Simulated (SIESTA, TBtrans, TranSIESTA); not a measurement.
# Transport through Sn chain with one bond drawn out by 2.0 Å

Aim: the current through Sn chain with one bond drawn out by 2.0 Å as the bias grows, with the potential solved under bias. The current runs along the third cell vector; the first and last atoms are layers of the leads.

Method: LDA, numerical atomic orbitals (SZP), PseudoDojo norm-conserving files converted to PSML; Green functions with half-infinite leads, in the first sound run; inputs show where later runs differ, in SIESTA 5.4.2, TranSIESTA 5.4.2 and TBtrans 5.4.2.

**1. Starting point**

The cell holds 10 atoms: 10 Sn. Cell: a = 9.000 Å, b = 9.000 Å, c = 29.500 Å, α = 90.0°, β = 90.0°, γ = 90.0°. Regions: left electrode layer, 3 atoms (3 Sn); scattering region, 4 atoms (4 Sn); right electrode layer, 3 atoms (3 Sn). Vacuum lies along a and b. The structure's axis is c.

Structure file:

```xyz
10
Lattice="9.0000 0.0000 0.0000 0.0000 9.0000 0.0000 0.0000 0.0000 29.5000" Properties=species:S:1:pos:R:3
Sn    4.5000    4.5000    1.3750
Sn    4.5000    4.5000    4.1250
Sn    4.5000    4.5000    6.8750
Sn    4.5000    4.5000    9.6250
Sn    4.5000    4.5000   12.3750
Sn    4.5000    4.5000   17.1250
Sn    4.5000    4.5000   19.8750
Sn    4.5000    4.5000   22.6250
Sn    4.5000    4.5000   25.3750
Sn    4.5000    4.5000   28.1250
```

**2. The electrode**

First the electrode alone: a periodic run of one principal layer, saved for the self-energies. Its Fermi level is the reference for all that follows.

Contents of ELEC.fdf:

```
SystemLabel ELEC
NumberOfAtoms 3
NumberOfSpecies 1
%block ChemicalSpeciesLabel
  1 50 Sn
%endblock ChemicalSpeciesLabel
LatticeConstant 1.0 Ang
%block LatticeVectors
  9.000000 0.000000 0.000000
  0.000000 9.000000 0.000000
  0.000000 0.000000 8.250000
%endblock LatticeVectors
AtomicCoordinatesFormat Ang
%block AtomicCoordinatesAndAtomicSpecies
  4.500000 4.500000 1.375000 1
  4.500000 4.500000 4.125000 1
  4.500000 4.500000 6.875000 1
%endblock AtomicCoordinatesAndAtomicSpecies
XC.Functional LDA
XC.Authors PW92
PAO.BasisSize SZP
PAO.EnergyShift 0.01 Ry
PAO.SplitNorm 0.15
Mesh.Cutoff 250 Ry
ElectronicTemperature 300 K
Spin non-polarized
MaxSCFIterations 200
SCF.MustConverge true
SCF.DM.Tolerance 0.0001
SCF.H.Tolerance 0.001 eV
SCF.Mixer.Method Pulay
SCF.Mixer.Weight 0.1
SCF.Mixer.History 10
WriteMullikenPop 1
%block kgrid.MonkhorstPack
  1 0 0 0.0
  0 1 0 0.0
  0 0 38 0.0
%endblock kgrid.MonkhorstPack
Diag.ParallelOverK true
TS.HS.Save true
```

Run with:

```console
$ OMP_NUM_THREADS=1 mpirun -n 2 siesta ELEC.fdf > main.lead.out
```

The log of the run:

```text
[set-up: chosen lines alone; mixer, timer, moment and ruler lines and repeats of a warning are left out throughout]
                           *  WELCOME TO SIESTA  *
reinit: Reading from file ELEC.fdf
reinit: System Label: ELEC
Semicore shell(s) with 10 electrons included in the valence for Sn
%block PAO.Basis                 # Define Basis set
# WARNING: This information might be incomplete!
Sn                    4                    # Species label, number of l-shells
 n=5   0   1                         # n, l, Nzeta
   5.647
   1.000
 n=5   1   1                         # n, l, Nzeta
   7.370
   1.000
 n=4   2   1                         # n, l, Nzeta
   3.326
   1.000
 n=5   2   1                         # n, l, Nzeta
   7.370
   1.000
%endblock PAO.Basis
siesta: System type = chain
initatomlists: Number of atoms, orbitals, and projectors:      3    42    54
redata: Spin configuration                          = none
redata: Mesh Cutoff                                 =   250.0000 Ry
redata: Max. number of SCF Iter                     =      200
Total number of electrons:    42.000000
siesta: k-grid: Number of k-points = 20
Attempting to read DM from file... Failed...
InitMesh: MESH = 90 x 90 x 80 = 648000
InitMesh: Mesh cutoff (required, used) =   250.000   259.881 Ry
[...]
iscf     Eharris(eV)        E_KS(eV)     FreeEng(eV)     dDmax    Ef(eV) dHmax(eV)
   scf:    1    -6407.810331    -6405.267235    -6405.273710  0.427233 -3.780913  3.153421
   scf:    2    -6405.342471    -6405.305099    -6405.311792  0.006544 -3.863337  2.763207
   scf:    3    -6405.546930    -6405.439789    -6405.447017  0.060346 -4.476352  0.044836
   scf:    4    -6405.439847    -6405.439818    -6405.447030  0.000133 -4.474834  0.040313
   scf:    5    -6405.440579    -6405.440207    -6405.447134  0.001681 -4.461141  0.010080
   scf:    6    -6405.440175    -6405.440191    -6405.447136  0.000181 -4.463479  0.002362
   scf:    7    -6405.440216    -6405.440204    -6405.447133  0.000278 -4.460590  0.015863
   scf:    8    -6405.440151    -6405.440178    -6405.447136  0.000313 -4.464544  0.001535
mix: Pulay -- inversion failed, > SVD [rank/size] 3 / 7
   scf:    9    -6405.440183    -6405.440181    -6405.447136  0.000029 -4.464198  0.000078
SCF Convergence by DM+H criterion
max |DM_out - DM_in|         :     0.0000286449
max |H_out - H_in|      (eV) :     0.0000783416
SCF cycle converged after 9 iterations
[...]
siesta: E_KS(eV) =            -6405.4402
[...]
Max    0.000667    constrained
[...]
siesta: Final energy (eV):
siesta:  Band Struct. =    -867.093640
siesta:       Kinetic =    3821.319683
siesta:       Hartree =    4122.779401
siesta:         Edftu =       0.000000
siesta:       Eso     =       0.000000
siesta:    Ext. field =       0.000000
siesta:         Exch. =   -1626.774168
siesta:         Corr. =    -139.604368
siesta:     Bulk bias =       0.000000
siesta:   Exch.-corr. =   -1766.378536
siesta:  Ion-electron =  -11915.994851
siesta:       Ion-ion =    -667.165878
siesta:       Ekinion =       0.000000
siesta: D3 dispersion =       0.000000
siesta:         Total =   -6405.440181
siesta:         Fermi =      -4.464198
[...]
WARNING: BASIS_ENTHALPY and BASIS_HARRIS_ENTHALPY files are deprecated. They will be removed in future releases.
[...]
Mulliken Atomic Populations:
Atom #   charge [q] valence [e]  Species
     1    -0.000000   14.000000  Sn
     2     0.000000   14.000000  Sn
     3    -0.000000   14.000000  Sn
--------------------
 Total    -0.000000
[...]
Job completed
Job completed
```

Run time: 3.1 s. Hardware: 2 MPI ranks of Arm Neoverse V1, shared host; peak memory 0.42 GiB.

Numbers from this step:

```
free energy                                    : -6405.4471 eV
Fermi energy                                   : -4.464 eV
orbitals                                       : 42
largest coupling past the next principal layer : 0 eV
```

SIESTA lists orbital radii in bohr. The longest on the lead's atoms, 7.37 bohr, is 3.90 Å, so two such orbitals overlap up to 7.80 Å; the nearest atoms of layers two apart are 11.00 Å apart. The projectors of the pseudopotentials let the Hamiltonian reach a little farther than the overlap.

A principal layer may touch only the next one. The stored Hamiltonian has no element past the next layer.

**3. Self-consistent junction, 0 V**

This step: LDA, numerical atomic orbitals (SZP), PseudoDojo norm-conserving files converted to PSML; open system by non-equilibrium Green functions (TranSIESTA 5.4.2).

Now the junction itself. A periodic cycle gives a start, then the density is found from Green functions with open boundaries, summed on a complex contour that starts below the deepest valence shell.

Contents of DEV.fdf:

```
SystemLabel DEV
NumberOfAtoms 10
NumberOfSpecies 1
%block ChemicalSpeciesLabel
  1 50 Sn
%endblock ChemicalSpeciesLabel
LatticeConstant 1.0 Ang
%block LatticeVectors
  9.000000 0.000000 0.000000
  0.000000 9.000000 0.000000
  0.000000 0.000000 29.500000
%endblock LatticeVectors
AtomicCoordinatesFormat Ang
%block AtomicCoordinatesAndAtomicSpecies
  4.500000 4.500000 1.375000 1
  4.500000 4.500000 4.125000 1
  4.500000 4.500000 6.875000 1
  4.500000 4.500000 9.625000 1
  4.500000 4.500000 12.375000 1
  4.500000 4.500000 17.125000 1
  4.500000 4.500000 19.875000 1
  4.500000 4.500000 22.625000 1
  4.500000 4.500000 25.375000 1
  4.500000 4.500000 28.125000 1
%endblock AtomicCoordinatesAndAtomicSpecies
XC.Functional LDA
XC.Authors PW92
PAO.BasisSize SZP
PAO.EnergyShift 0.01 Ry
PAO.SplitNorm 0.15
Mesh.Cutoff 250 Ry
ElectronicTemperature 300 K
Spin non-polarized
MaxSCFIterations 200
SCF.MustConverge true
SCF.DM.Tolerance 0.002
SCF.H.Tolerance 0.03 eV
TS.SCF.DM.Tolerance 0.0001
TS.SCF.H.Tolerance 2.205e-04 Ry
SCF.Mixer.Method Pulay
SCF.Mixer.Weight 0.1
SCF.Mixer.History 10
WriteMullikenPop 1
%block kgrid.MonkhorstPack
  1 0 0 0.0
  0 1 0 0.0
  0 0 6 0.0
%endblock kgrid.MonkhorstPack
%block TS.Elecs
  Left
  Right
%endblock TS.Elecs
%block TS.Elec.Left
  HS ELEC.TSHS
  chemical-potential Left
  semi-inf-direction -A3
  electrode-position 1
  bulk true
  Eta 0.0001 eV
  Out-of-core true
  tbt.Out-of-core false
%endblock TS.Elec.Left
%block TS.Elec.Right
  HS ELEC.TSHS
  chemical-potential Right
  semi-inf-direction +A3
  electrode-position end -1
  bulk true
  Eta 0.0001 eV
  Out-of-core true
  tbt.Out-of-core false
%endblock TS.Elec.Right
%block TS.ChemPots
  Left
  Right
%endblock TS.ChemPots
%block TS.ChemPot.Left
  mu V/2
  contour.eq
    begin
      C-Left
      T-Left
    end
%endblock TS.ChemPot.Left
%block TS.Contour.C-Left
  part circle
  from -50.0 eV + V/2 to -10 kT + V/2
  points 25
  method g-legendre
%endblock TS.Contour.C-Left
%block TS.Contour.T-Left
  part tail
  from prev to inf
  points 10
  method g-fermi
%endblock TS.Contour.T-Left
%block TS.ChemPot.Right
  mu -V/2
  contour.eq
    begin
      C-Right
      T-Right
    end
%endblock TS.ChemPot.Right
%block TS.Contour.C-Right
  part circle
  from -50.0 eV - V/2 to -10 kT - V/2
  points 25
  method g-legendre
%endblock TS.Contour.C-Right
%block TS.Contour.T-Right
  part tail
  from prev to inf
  points 10
  method g-fermi
%endblock TS.Contour.T-Right
TS.Elecs.Neglect.Principal true
TS.Contours.Eq.Pole 2.5 eV
%block TS.Contours.nEq
  neq
%endblock TS.Contours.nEq
%block TS.Contour.nEq.neq
  part line
  from -|V|/2 - 5 kT to |V|/2 + 5 kT
  delta 0.02 eV
  method mid-rule
%endblock TS.Contour.nEq.neq
SaveElectrostaticPotential true
DM.UseSaveDM true
SolutionMethod transiesta
TS.Voltage 0 eV
TS.SCF.dQ.Converge false
TS.Contours.nEq.Eta 0.005 eV
```

Run with:

```console
$ OMP_NUM_THREADS=1 mpirun -n 2 siesta DEV.fdf > main.scf0.out
```

The log of the run:

```text
[set-up: chosen lines alone; mixer, timer, moment and ruler lines and repeats of a warning are left out throughout]
                           *  WELCOME TO SIESTA  *
reinit: Reading from file DEV.fdf
reinit: System Label: DEV
Semicore shell(s) with 10 electrons included in the valence for Sn
# WARNING: This information might be incomplete!
siesta: System type = chain
initatomlists: Number of atoms, orbitals, and projectors:     10   140   180
redata: Spin configuration                          = none
redata: Mesh Cutoff                                 =   250.0000 Ry
redata: Max. number of SCF Iter                     =      200
Total number of electrons:   140.000000
siesta: k-grid: Number of k-points = 4
ts: Voltage                                         =    0.0000 Volts
ts: Electronic temperature                          =  300.000000 K
ts: Solution method                                 =    BTD
ts:           >> Electrodes <<
ts: >> Left
ts:   Semi-infinite direction for electrode         = negative wrt. E3
ts:   Chemical shift                                =    0.000000 eV
ts:   Electronic temperature                        =  300.000000 K
ts:   Bulk H, S in electrode region                 =    T
ts: >> Right
ts:   Semi-infinite direction for electrode         = positive wrt. E3
ts:   Chemical shift                                =    0.000000 eV
ts:   Electronic temperature                        =  300.000000 K
ts:   Bulk H, S in electrode region                 =    T
ts:            >> Residual contour <<
ts:    Number of poles                              =   16
ts:          >> Equilibrium contour <<
 Left principal cell is perfect!
 Right principal cell is perfect!
Attempting to read DM, EDM from TSDE file... Failed...
Attempting to read DM from file... Failed...
transiesta: Initialization run using siesta
InitMesh: MESH = 90 x 90 x 288 = 2332800
InitMesh: Mesh cutoff (required, used) =   250.000   263.416 Ry
[...]
iscf     Eharris(eV)        E_KS(eV)     FreeEng(eV)     dDmax    Ef(eV) dHmax(eV)
   scf:    1   -21353.360926   -21347.702221   -21347.715849  0.521023 -3.734553  9.125938
   scf:    2   -21337.845667   -21346.611523   -21346.641973  0.247209 -4.031480  7.603141
   scf:    3   -21347.529703   -21349.406501   -21349.441474  0.153561 -3.875384  5.207413
   scf:    4   -21349.471870   -21349.471221   -21349.520521  0.039332 -3.968658  5.429467
   scf:    5   -21350.290975   -21350.077149   -21350.139488  0.072959 -4.311279  1.618254
   scf:    6   -21350.172783   -21350.138761   -21350.207896  0.031512 -4.544559  0.344756
   scf:    7   -21350.146405   -21350.145826   -21350.214159  0.007407 -4.554609  0.089540
   scf:    8   -21350.127196   -21350.142133   -21350.206844  0.015464 -4.540493  0.513572
   scf:    9   -21350.152999   -21350.150526   -21350.215465  0.006911 -4.547822  0.087506
   scf:   10   -21350.148745   -21350.149749   -21350.214832  0.001548 -4.547858  0.165011
   scf:   11   -21350.148672   -21350.150176   -21350.215481  0.002724 -4.553179  0.069264
   scf:   12   -21350.150570   -21350.150459   -21350.215733  0.000808 -4.552082  0.012628
SCF Convergence by DM+H criterion
max |DM_out - DM_in|         :     0.0008081869
max |H_out - H_in|      (eV) :     0.0126281543
SCF cycle converged after 12 iterations
[...]
*  WELCOME TO TRANSIESTA  *
[...]
transiesta: Charge distribution, target =    140.00000
Total charge                  [Q]  :    140.00000
Device                        [D]  :     55.09714
Left                          [E1] :    41.15542
Left                 / device [C1] :     0.87631
Right                         [E2] :    41.15542
Right                / device [C2] :     0.87631
Other                         [O]  :      0.83938
Excess charge                [dQ]  :  1.42109E-13
ts-q:         D        E1        C1        E2        C2         dQ
ts-q:    54.781    41.155     0.894    41.155     0.894 -0.281E+00
[...]
iscf     Eharris(eV)        E_KS(eV)     FreeEng(eV)     dDmax    Ef(eV) dHmax(eV)
ts-scf:    1   -25359.691888   -25361.287995   -25361.287995  0.066674 -4.552082  2.030657
ts-q:    55.918    41.155     0.877    41.155     0.877  0.822E+00
ts-scf:    2   -25365.385351   -25365.281592   -25365.281592  0.162614 -4.552082  5.788647
ts-q:    55.116    41.155     0.888    41.155     0.888  0.424E-01
ts-scf:    3   -25359.374565   -25362.856161   -25362.856161  0.115473 -4.552082  0.265663
ts-q:    55.015    41.155     0.885    41.155     0.885 -0.653E-01
ts-scf:    4   -25361.732282   -25362.316921   -25362.316921  0.008961 -4.552082  0.297173
ts-q:    55.075    41.155     0.887    41.155     0.887 -0.122E-02
ts-scf:    5   -25362.976404   -25362.643064   -25362.643064  0.005541 -4.552082  0.034662
ts-q:    55.058    41.155     0.886    41.155     0.886 -0.198E-01
ts-scf:    6   -25362.445547   -25362.546549   -25362.546549  0.001572 -4.552082  0.069992
ts-q:    55.091    41.155     0.886    41.155     0.886  0.135E-01
ts-scf:    7   -25362.859712   -25362.701284   -25362.701284  0.002991 -4.552082  0.111339
ts-q:    55.081    41.155     0.886    41.155     0.886  0.368E-02
ts-scf:    8   -25362.606174   -25362.654630   -25362.654630  0.001020 -4.552082  0.054503
ts-q:    55.069    41.155     0.886    41.155     0.886 -0.871E-02
ts-scf:    9   -25362.534901   -25362.596073   -25362.596073  0.001198 -4.552082  0.015614
mix: Pulay -- inversion failed, > SVD [rank/size] 5 / 8
ts-q:    55.075    41.155     0.886    41.155     0.886 -0.273E-02
ts-scf:   10   -25362.654643   -25362.624832   -25362.624832  0.000695 -4.552082  0.021367
ts-q:    55.074    41.155     0.886    41.155     0.886 -0.366E-02
ts-scf:   11   -25362.616114   -25362.620560   -25362.620560  0.000090 -4.552082  0.016543
ts-q:    55.071    41.155     0.886    41.155     0.886 -0.675E-02
ts-scf:   12   -25362.591648   -25362.606405   -25362.606405  0.000300 -4.552082  0.000404
ts-q:    55.071    41.155     0.886    41.155     0.886 -0.682E-02
ts-scf:   13   -25362.605758   -25362.606088   -25362.606088  0.000008 -4.552082  0.000019
SCF Convergence by DM+H criterion
max |DM_out - DM_in|         :     0.0000082242
max |H_out - H_in|      (eV) :     0.0000193697
     Q(TS) - Q(dev)          :    -0.0068181149
SCF cycle converged after 13 iterations
[...]
siesta: E_KS(eV) =           -21350.2531
[...]
Max    0.491383    constrained
[...]
Max    0.266538    constrained
[...]
transiesta: Charge distribution, target =    140.00000
Total charge                  [Q]  :    139.99318
Device                        [D]  :     55.07087
Left                          [E1] :    41.15542
Left                 / device [C1] :     0.88604
Right                         [E2] :    41.15542
Right                / device [C2] :     0.88604
Other                         [O]  :      0.83938
Excess charge                [dQ]  : -6.81811E-03
[...]
siesta: Final energy (eV):
siesta:  Band Struct. =   -2891.117701
siesta:       Kinetic =   12739.274137
siesta:       Hartree =   13722.138778
siesta:         Edftu =       0.000000
siesta:       Eso     =       0.000000
siesta:    Ext. field =       0.000000
siesta:         Exch. =   -5421.772679
siesta:         Corr. =    -465.233263
siesta:     Bulk bias =       0.000000
siesta:   Exch.-corr. =   -5887.005942
siesta:  Ion-electron =  -39682.639371
siesta:       Ion-ion =   -2242.020722
siesta:       Ekinion =       0.000000
siesta: D3 dispersion =       0.000000
siesta:         Total =  -21350.253121
ts:         E-dN  =       0.000000
ts:     Band Stru =   -1158.492213
ts:       Kinetic =    5100.312696
ts:      Ion-elec =  -36056.030898
ts:         Total =  -25362.606088
siesta:         Fermi =      -4.552082
siesta: Atomic forces (eV/Ang):
siesta:      1    0.000000    0.000000    0.168695
siesta:      2   -0.000000    0.000000   -0.196491
siesta:      3   -0.000000   -0.000000    0.491383
siesta:      4    0.000000   -0.000000    0.266538
siesta:      5    0.000000    0.000000   -0.117234
siesta:      6   -0.000000   -0.000000    0.117234
siesta:      7   -0.000000   -0.000000   -0.266538
siesta:      8    0.000000   -0.000000   -0.491383
siesta:      9    0.000000   -0.000000    0.196491
siesta:     10   -0.000000   -0.000000   -0.168695
siesta: ----------------------------------------
siesta:    Tot   -0.000000   -0.000000   -0.000000
[...]
WARNING: BASIS_ENTHALPY and BASIS_HARRIS_ENTHALPY files are deprecated. They will be removed in future releases.
[...]
Mulliken Atomic Populations:
Atom #   charge [q] valence [e]  Species
     1     0.001253   13.998747  Sn
     2    -0.012366   14.012366  Sn
     3    -0.007023   14.007023  Sn
     4    -0.031177   14.031177  Sn
     5     0.052722   13.947278  Sn
     6     0.052722   13.947278  Sn
     7    -0.031177   14.031177  Sn
     8    -0.007023   14.007023  Sn
     9    -0.012366   14.012366  Sn
    10     0.001253   13.998747  Sn
--------------------
 Total     0.006818
[...]
dhscf: Vacuum level (max, mean) =    0.062258   -0.109483 eV
[...]
Job completed
Job completed
```

Run time: 17 s. Hardware: 2 MPI ranks; peak memory 0.64 GiB.

Numbers from this step:

| Item | Value |
| --- | --- |
| orbitals | 140 |
| excess charge of the open region | -0.00682 e |

The open region is not held to a fixed charge; it ends 0.0068 electron under neutrality, which is small.

[end of part 1 of 4]

[Logs are printed without paths, hosts, clocks, repeated set-up lines and the standing remarks that a program may print on its own settings, such as how far it seeks lower states.]

[Hosts, paths, dates, database ids (printed as entryN), source tags and the programs' standing remarks are cut or masked in the printed files.]

[The hand estimate by Mott's formula is printed only where it lies within 25 % of the full integral.]
